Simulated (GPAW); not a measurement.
# A Sn chain with one Li atom in line: relaxation, then transmission at several levels, part 2 of 3

Aim: the conductance of a Sn chain with one Li atom in line after relaxation, and whether geometry, basis or functional moves it most.

GPAW 26.7.0; GPAW LCAO, PAW setups; relaxation of the junction within the symmetry of its start, lead ends held (the session's first sound run).

So far, transmission at the Fermi level (one spin): step 3 (GPAW, dzp) 0.136; step 4 (basis szp(dzp)) 0.122.

### Step 5. GPAW, sz: basis = "sz(dzp)"

Level of this step: GPAW LCAO, PAW setups; Landauer transmission from Green's functions with principal layers (ASE), zero bias (GPAW).

The minimal basis is the cheapest rung: no second zeta and no polarisation.

Contents of run.py:

```python
import json
import numpy as np
from ase import Atoms
from ase.transport.calculators import TransportCalculator
from gpaw import GPAW, FermiDirac
from gpaw.lcao.tools import get_lcao_hamiltonian
from scipy.linalg import eigh

# The junction with lead layers at both ends, along the third cell vector
device = Atoms(
    ['Sn', 'Sn', 'Sn', 'Sn', 'Sn', 'Sn', 'Li', 'Sn', 'Sn', 'Sn', 'Sn', 'Sn', 'Sn'],
    positions=[
        [4.50000, 4.50000, 1.37500],
        [4.50000, 4.50000, 4.12500],
        [4.50000, 4.50000, 6.87500],
        [4.50000, 4.50000, 9.62500],
        [4.50000, 4.50000, 12.37500],
        [4.50000, 4.50000, 15.01723],
        [4.50000, 4.50000, 17.88680],
        [4.50000, 4.50000, 20.75637],
        [4.50000, 4.50000, 23.39860],
        [4.50000, 4.50000, 26.14860],
        [4.50000, 4.50000, 28.89860],
        [4.50000, 4.50000, 31.64860],
        [4.50000, 4.50000, 34.39860]],
    cell=[[9.0, 0.0, 0.0], [0.0, 9.0, 0.0], [0.0, 0.0, 35.7736]],
    pbc=True)

# One principal layer of the lead: the first 3 atoms of the device
lead = Atoms(
    ['Sn', 'Sn', 'Sn'],
    positions=[
        [4.50000, 4.50000, 1.37500],
        [4.50000, 4.50000, 4.12500],
        [4.50000, 4.50000, 6.87500]],
    cell=[[9.0, 0.0, 0.0], [0.0, 9.0, 0.0], [0.0, 0.0, 8.25]],
    pbc=True)

settings = dict(mode='lcao', basis='sz(dzp)', xc='PBE', h=0.2,
                occupations=FermiDirac(0.1), maxiter=250,
                mixer=dict(beta=0.1, nmaxold=8, weight=100.0),
                convergence=dict(density=0.0001))
energies = np.arange(-2, 2 + 1e-9, 0.025)
eta = 0.0001
n1, n2 = 1, 1
# k and -k transmit alike, so half of the mesh across the current serves
mesh = [(i, j) for i in range(n1) for j in range(n2) if (i, j) <= (-i % n1, -j % n2)]
weights = np.array([1 if (i, j) == (-i % n1, -j % n2) else 2 for i, j in mesh]) / (n1 * n2)


def ground_state(atoms, size, txt):
    atoms.calc = GPAW(kpts={'size': size, 'gamma': True}, symmetry={'tolerance': 1e-3}, txt=txt, **settings)
    atoms.get_potential_energy()
    return atoms.calc.get_fermi_level()


def blocks(atoms, fermi, points, nz, cells):
    """H - E_F S and S between cell 0 and the cells above it, at each point across the current."""
    kz = np.arange(nz) / nz
    calc = atoms.calc.fixed_density(kpts=[(*k, z) for k in points for z in kz], symmetry='off', txt=None)
    H, S = get_lcao_hamiltonian(calc)
    H = (H - fermi * S).reshape(len(H), len(points), nz, *S.shape[1:])
    S = S.reshape(H.shape[1:])
    phases = [np.exp(-2j * np.pi * kz * R) / nz for R in cells]
    return [(np.einsum('skzij,z->ksij', H, p), np.einsum('kzij,z->kij', S, p)) for p in phases]


def pair(a, b):
    return np.block([[a, b], [b.T.conj(), a]])


def count_channels(h, s, cells, nk=240):
    """Half the number of times that the lead's bands cross each energy, unfolded to its shortest repeat."""
    b = len(h) // cells
    bands = []
    for k in (np.arange(nk + 1) + 0.5) / nk:
        hk, sk = h[:b, :b].copy(), s[:b, :b].copy()
        for R in range(1, cells):
            phase, block = np.exp(2j * np.pi * k * R), slice(R * b, (R + 1) * b)
            hk += h[:b, block] * phase + (h[:b, block] * phase).T.conj()
            sk += s[:b, block] * phase + (s[:b, block] * phase).T.conj()
        w, u = eigh(sk)
        x = u[:, w > 1e-5] / w[w > 1e-5]**0.5  # drop near-dependent combinations
        bands.append(np.r_[eigh(x.T.conj() @ hk @ x, eigvals_only=True), [1e9] * (w <= 1e-5).sum()])
    below = np.array(bands)[:, :, None] < energies
    return (below[1:] != below[:-1]).sum((0, 1)) / 2


fermi_lead = ground_state(lead, (1, 1, 14), 'lead.txt')
fermi_device = ground_state(device, (1, 1, 2), 'device.txt')
T, channels, eigen, tail, misfit, shifts = [], [], [], 0.0, 0.0, []
for first in range(0, len(mesh), 657):
    points = [(i / n1, j / n2) for i, j in mesh[first:first + 657]]
    (H0k, S0k), (H1k, S1k), (H2k, _) = blocks(lead, fermi_lead, points, 5, range(3))
    [(Hk, Sk)] = blocks(device, fermi_device, points, 2, [0])
    tail = max(tail, abs(H2k).max())
    for H0, S0, H1, S1, H, S in zip(H0k, S0k, H1k, S1k, Hk, Sk):
        n = len(S0)
        # Shift the lead onto the potential of the device's first layer
        shift = ((H[:, 0, 0] - H0[:, 0, 0]) / S0[0, 0]).real.mean()
        shifts.append(shift)
        misfit = max(misfit, abs(H[:, :n, :n] - H0 - shift * S0).max())
        Tk, Ck, Ek = [], [], []
        for s in range(len(H)):
            t = s % len(H0)  # a lead without moments serves both spins
            h1, s1 = pair(H0[t] + shift * S0, H1[t] + shift * S1), pair(S0, S1)
            leads = dict(h1=h1, s1=s1, energies=energies, eta=eta, eta1=eta, eta2=eta)
            calc = TransportCalculator(h=H[s], s=S, eigenchannels=3, **leads)
            Tk.append(calc.get_transmission())
            Ek.append(np.sort(calc.eigenchannels_ne, axis=0)[::-1])
            Ck.append(count_channels(h1, s1, 6))
        T.append(Tk)
        channels.append(Ck)
        eigen.append(Ek)
T, channels = np.array(T), np.array(channels)
mean, open_channels = np.einsum('kse,k->se', T, weights), np.einsum('kse,k->se', channels, weights)

print(f'basis functions: device {len(S)}, principal layer {n}')
print(f'Fermi level: lead {fermi_lead:.4f} eV, device {fermi_device:.4f} eV; lead shifted by {np.mean(shifts):.4f} eV')
print(f'largest coupling past the next layer {tail:.2e} eV, largest misfit of the first layer {misfit:.3f} eV')
print('  E-E_F (eV)   ' + 'T (one spin)  channels')
for e, t, c in zip(energies, mean.T, open_channels.T):
    print(f'{e:10.3f}  ', *[f'{x:11.4e}' for x in t], *[f'{x:9.4f}' for x in c])

kT = 8.617333e-5 * 300
fine = np.linspace(energies[0], energies[-1], 4001)
both = np.exp(np.interp(fine, energies, np.log(np.maximum(mean.sum(0) * 2 / len(mean), 1e-30))))
fermi = lambda mu: 1 / (1 + np.exp(np.clip((fine - mu) / kT, -200, 200)))
slope = fermi(0) * (1 - fermi(0)) / kT
G = np.trapezoid(both * slope, fine) / 2
seebeck = -np.trapezoid(both * slope * fine, fine) / (2 * G * 300) * 1e6
print(f'conductance at 300 K: {G:.5g} G0 a cell; thermopower {seebeck:.4g} uV/K')
bias = [0.1, 0.2, 0.5, 1.0, 1.5, 2.0]
current = [38.74 * np.trapezoid(both * (fermi(V / 2) - fermi(-V / 2)), fine) for V in bias]
for V, I in zip(bias, current):
    print(f'current from the zero-bias T(E) at {V} V: {I:.5g} uA')
zero = abs(energies).argmin()
json.dump(dict(energies=energies.tolist(), T=mean.tolist(), channels=open_channels.tolist(), G=G, seebeck=seebeck,
               bias=bias, current=current, tail=tail, misfit=misfit, shift=np.mean(shifts), n_device=len(S), n_lead=n,
               fermi=[fermi_lead, fermi_device], energy=device.get_potential_energy(),
               moments=device.get_magnetic_moments().tolist(), mesh=mesh, weights=weights.tolist(),
               T_k=T[:, :, zero].tolist(), eigen=np.array(eigen[0]).tolist()), open('result.json', 'w'))
```

Launch:

```sh
> OMP_NUM_THREADS=1 OPENBLAS_NUM_THREADS=1 python run.py
```

Log:

```text
basis functions: device 109, principal layer 27
Fermi level: lead -3.0929 eV, device -2.9670 eV; lead shifted by -0.0012 eV
largest coupling past the next layer 4.07e-07 eV, largest misfit of the first layer 0.088 eV
  E-E_F (eV)   T (one spin)  [channel counts left out]
    -2.000    6.2298e-02
    -1.975    6.2770e-02
    -1.950    6.3261e-02
[...]
1.975    7.2361e-01
     2.000    7.3482e-01
conductance at 300 K: 0.19279 G0 a cell; thermopower -4.094 uV/K
current from the zero-bias T(E) at 0.1 V: 1.4936 uA
current from the zero-bias T(E) at 0.2 V: 2.9867 uA
current from the zero-bias T(E) at 0.5 V: 7.4621 uA
current from the zero-bias T(E) at 1.0 V: 14.995 uA
current from the zero-bias T(E) at 1.5 V: 22.867 uA
current from the zero-bias T(E) at 2.0 V: 31.326 uA
```

The job ended after 33 s (1 thread of Arm Neoverse V1, shared host; peak memory 1.1 GiB).

Numbers from this step:

```yaml
conductance: 0.1928 G₀
thermopower: -4.094 μV/K
largest_coupling_past_the_next_principal_layer: 4.07e-7 eV
largest_misfit_of_the_first_principal_layer: 0.08805 eV
shift_that_aligns_the_lead: -0.001152 eV
basis_functions_of_the_junction: 109
basis_functions_of_a_principal_layer: 27
transmission_at_the_fermi_level_one_spin: 0.1928
```

One spin. Table of transmission, zone mean by energy, zero at the Fermi level:

| energy (eV) | transmission, zone mean |
| --- | --- |
| -2.000 | 0.0623 |
| -1.900 | 0.0643 |
| -1.800 | 0.0666 |
| -1.700 | 0.0693 |
| -1.600 | 0.0722 |
| -1.500 | 0.0755 |
| -1.400 | 0.0792 |
| -1.300 | 0.0832 |
| -1.200 | 0.0876 |
| -1.100 | 0.0923 |
| -1.000 | 0.0975 |
| -0.900 | 0.103 |
| -0.800 | 0.114 |
| -0.700 | 0.122 |
| -0.600 | 0.131 |
| -0.500 | 0.140 |
| -0.400 | 0.149 |
| -0.300 | 0.159 |
| -0.200 | 0.171 |
| -0.100 | 0.182 |
| 0.000 | 0.193 |
| 0.100 | 0.203 |
| 0.200 | 0.214 |
| 0.300 | 0.226 |
| 0.400 | 0.240 |
| 0.500 | 0.255 |
| 0.600 | 0.272 |
| 0.700 | 0.291 |
| 0.800 | 0.312 |
| 0.900 | 0.335 |
| 1.000 | 0.360 |
| 1.100 | 0.387 |
| 1.200 | 0.417 |
| 1.300 | 0.450 |
| 1.400 | 0.484 |
| 1.500 | 0.522 |
| 1.600 | 0.560 |
| 1.700 | 0.602 |
| 1.800 | 0.645 |
| 1.900 | 0.690 |
| 2.000 | 0.735 |

The conductance, 0.193 G₀, lies 42 % above that of the dzp run.

### Step 6. revPBE in the dzp basis: xc = "revPBE"

Back in the dzp basis, the functional changes from PBE to revPBE, to set the spread between functionals beside that between bases.

run.py, as its differences from that of step 5:

```diff
@@ -38,3 +38,3 @@
 
-settings = dict(mode='lcao', basis='sz(dzp)', xc='PBE', h=0.2,
+settings = dict(mode='lcao', basis='dzp', xc='revPBE', h=0.2,
                 occupations=FermiDirac(0.1), maxiter=250,
```

Log:

```text
basis functions: device 281, principal layer 69
Fermi level: lead -2.8676 eV, device -2.8014 eV; lead shifted by -0.0027 eV
largest coupling past the next layer 3.82e-07 eV, largest misfit of the first layer 0.059 eV
  E-E_F (eV)   T (one spin)  [channel counts left out]
    -2.000    1.5076e-02
    -1.975    1.5233e-02
    -1.950    1.5398e-02
[...]
1.975    4.6553e-01
     2.000    4.7615e-01
conductance at 300 K: 0.12519 G0 a cell; thermopower -2.483 uV/K
current from the zero-bias T(E) at 0.1 V: 0.96814 uA
current from the zero-bias T(E) at 0.2 V: 1.9255 uA
current from the zero-bias T(E) at 0.5 V: 4.6586 uA
current from the zero-bias T(E) at 1.0 V: 8.7315 uA
current from the zero-bias T(E) at 1.5 V: 12.524 uA
current from the zero-bias T(E) at 2.0 V: 16.344 uA
```

Elapsed: 58 s, on 1 thread; peak memory 1.2 GiB.

Numbers from this step:

| Quantity | Value |
| --- | --- |
| conductance | 0.1252 G₀ |
| thermopower | -2.483 μV/K |
| largest coupling past the next principal layer | 3.82e-7 eV |
| largest misfit of the first principal layer | 0.05937 eV |
| shift that aligns the lead | -0.002655 eV |
| basis functions of the junction | 281 |
| basis functions of a principal layer | 69 |
| transmission at the Fermi level (one spin) | 0.1259 |

The conductance, 0.125 G₀, lies 7.5 % below that of the dzp run.

### Step 7. The structure as built: geometry = "as built"

The dzp basis with PBE on the structure as first built shows what the relaxation was worth.

run.py, as its differences from that of step 6:

```diff
@@ -17,5 +17,5 @@
         [4.50000, 4.50000, 12.37500],
-        [4.50000, 4.50000, 15.01723],
+        [4.50000, 4.50000, 15.12500],
         [4.50000, 4.50000, 17.88680],
-        [4.50000, 4.50000, 20.75637],
+        [4.50000, 4.50000, 20.64860],
         [4.50000, 4.50000, 23.39860],
@@ -38,3 +38,3 @@
 
-settings = dict(mode='lcao', basis='dzp', xc='revPBE', h=0.2,
+settings = dict(mode='lcao', basis='dzp', xc='PBE', h=0.2,
                 occupations=FermiDirac(0.1), maxiter=250,
```

Log:

```text
basis functions: device 281, principal layer 69
Fermi level: lead -2.9469 eV, device -2.8800 eV; lead shifted by -0.0088 eV
largest coupling past the next layer 3.84e-07 eV, largest misfit of the first layer 0.046 eV
  E-E_F (eV)   T (one spin)  channels
    -2.000    1.5735e-02    1.0000
    -1.975    1.5978e-02    1.0000
    -1.950    1.6230e-02    1.0000
[...]
1.975    4.1749e-01    3.0000
     2.000    4.2300e-01    3.0000
conductance at 300 K: 0.24123 G0 a cell; thermopower -2.567 uV/K
current from the zero-bias T(E) at 0.1 V: 1.8634 uA
current from the zero-bias T(E) at 0.2 V: 3.6944 uA
current from the zero-bias T(E) at 0.5 V: 8.7603 uA
current from the zero-bias T(E) at 1.0 V: 15.552 uA
current from the zero-bias T(E) at 1.5 V: 21.033 uA
current from the zero-bias T(E) at 2.0 V: 26.191 uA
```

Elapsed: 59 s, on 1 thread; peak memory 1.2 GiB.

Numbers from this step:

* conductance: 0.2412 G₀
* thermopower: -2.567 μV/K
* largest coupling past the next principal layer: 3.84e-7 eV
* largest misfit of the first principal layer: 0.04550 eV
* shift that aligns the lead: -0.008806 eV
* transmission at the Fermi level (one spin): 0.2433
* open channels of the lead at the Fermi level (one spin): 3

The conductance, 0.241 G₀, lies 78 % above that of the dzp run.

### Step 8. The ladder

Times are for 1 thread of Arm Neoverse V1, shared host. The series side by side:

| no. | run | conductance (G₀) | time | memory (GiB) |
| --- | --- | --- | --- | --- |
| 1 | dzp | 0.1354 | 57 s | 1.2 |
| 2 | szp | 0.1218 | 41 s | 1.1 |
| 3 | sz | 0.1928 | 33 s | 1.1 |
| 4 | dzp revPBE | 0.1252 | 58 s | 1.2 |
| 5 | asbuilt | 0.2412 | 59 s | 1.2 |

### Step 9. Comparison

The curves are compared point by point over the common energies.

This step: comparison of transmission and cost over codes, levels and geometry (GPAW 26.7.0).

Ladder, by row:

| step | code | T at the Fermi level (sum over the listed spins) | conductance (G0) | r.m.s. T(E) from the first | wall time (s) | peak memory (GiB) | threads |
| --- | --- | --- | --- | --- | --- | --- | --- |
| dzp | GPAW | 0.1361 | 0.1354 | 0 | 57.23 | 1.17 | 1 |
| szp | GPAW | 0.1224 | 0.1218 | 0.01917 | 40.73 | 1.14 | 1 |
| sz | GPAW | 0.1928 | 0.1928 | 0.1244 | 32.83 | 1.05 | 1 |
| dzp-revPBE | GPAW | 0.1259 | 0.1252 | 0.01691 | 57.63 | 1.17 | 1 |
| asbuilt | GPAW | 0.2433 | 0.2412 | 0.05106 | 58.87 | 1.17 | 1 |

The transmission, zone mean, sum over the listed spins by energy, zero at the Fermi level:

| energy (eV) | dzp | szp | sz | dzp-revPBE | asbuilt |
| --- | --- | --- | --- | --- | --- |
| -2.000 | 0.0162 | 0.0123 | 0.0623 | 0.0151 | 0.0157 |
| -1.800 | 0.0178 | 0.0138 | 0.0666 | 0.0165 | 0.0179 |
| -1.600 | 0.0199 | 0.0158 | 0.0722 | 0.0185 | 0.0208 |
| -1.400 | 0.0227 | 0.0183 | 0.0792 | 0.0209 | 0.0244 |
| -1.200 | 0.0260 | 0.0213 | 0.0876 | 0.0240 | 0.0288 |
| -1.000 | 0.0301 | 0.0249 | 0.0975 | 0.0276 | 0.0340 |
| -0.800 | 0.0447 | 0.0293 | 0.114 | 0.0422 | 0.0444 |
| -0.600 | 0.0664 | 0.0600 | 0.131 | 0.0619 | 0.0792 |
| -0.400 | 0.0879 | 0.0804 | 0.149 | 0.0818 | 0.129 |
| -0.200 | 0.115 | 0.104 | 0.171 | 0.106 | 0.195 |
| 0.000 | 0.136 | 0.122 | 0.193 | 0.126 | 0.243 |
| 0.200 | 0.136 | 0.123 | 0.214 | 0.125 | 0.232 |
| 0.400 | 0.136 | 0.122 | 0.240 | 0.125 | 0.209 |
| 0.600 | 0.146 | 0.131 | 0.272 | 0.134 | 0.205 |
| 0.800 | 0.167 | 0.150 | 0.312 | 0.153 | 0.218 |
| 1.000 | 0.198 | 0.179 | 0.360 | 0.182 | 0.241 |
| 1.200 | 0.239 | 0.217 | 0.417 | 0.220 | 0.270 |
| 1.400 | 0.290 | 0.272 | 0.484 | 0.267 | 0.303 |
| 1.425 | 0.295 | 0.270 | 0.494 | 0.273 | 0.305 |
| 1.600 | 0.355 | 0.322 | 0.560 | 0.327 | 0.341 |
| 1.800 | 0.429 | 0.392 | 0.645 | 0.396 | 0.380 |
| 2.000 | 0.514 | 0.474 | 0.735 | 0.476 | 0.423 |

(Continued in part 3 of 3.)

[Logs are printed without paths, hosts, clocks, repeated set-up lines and the standing remarks that a program may print on its own settings, such as how far it seeks lower states.]

[Hosts, paths, dates, database ids (printed as entryN), source tags and the programs' standing remarks are cut or masked in the printed files.]
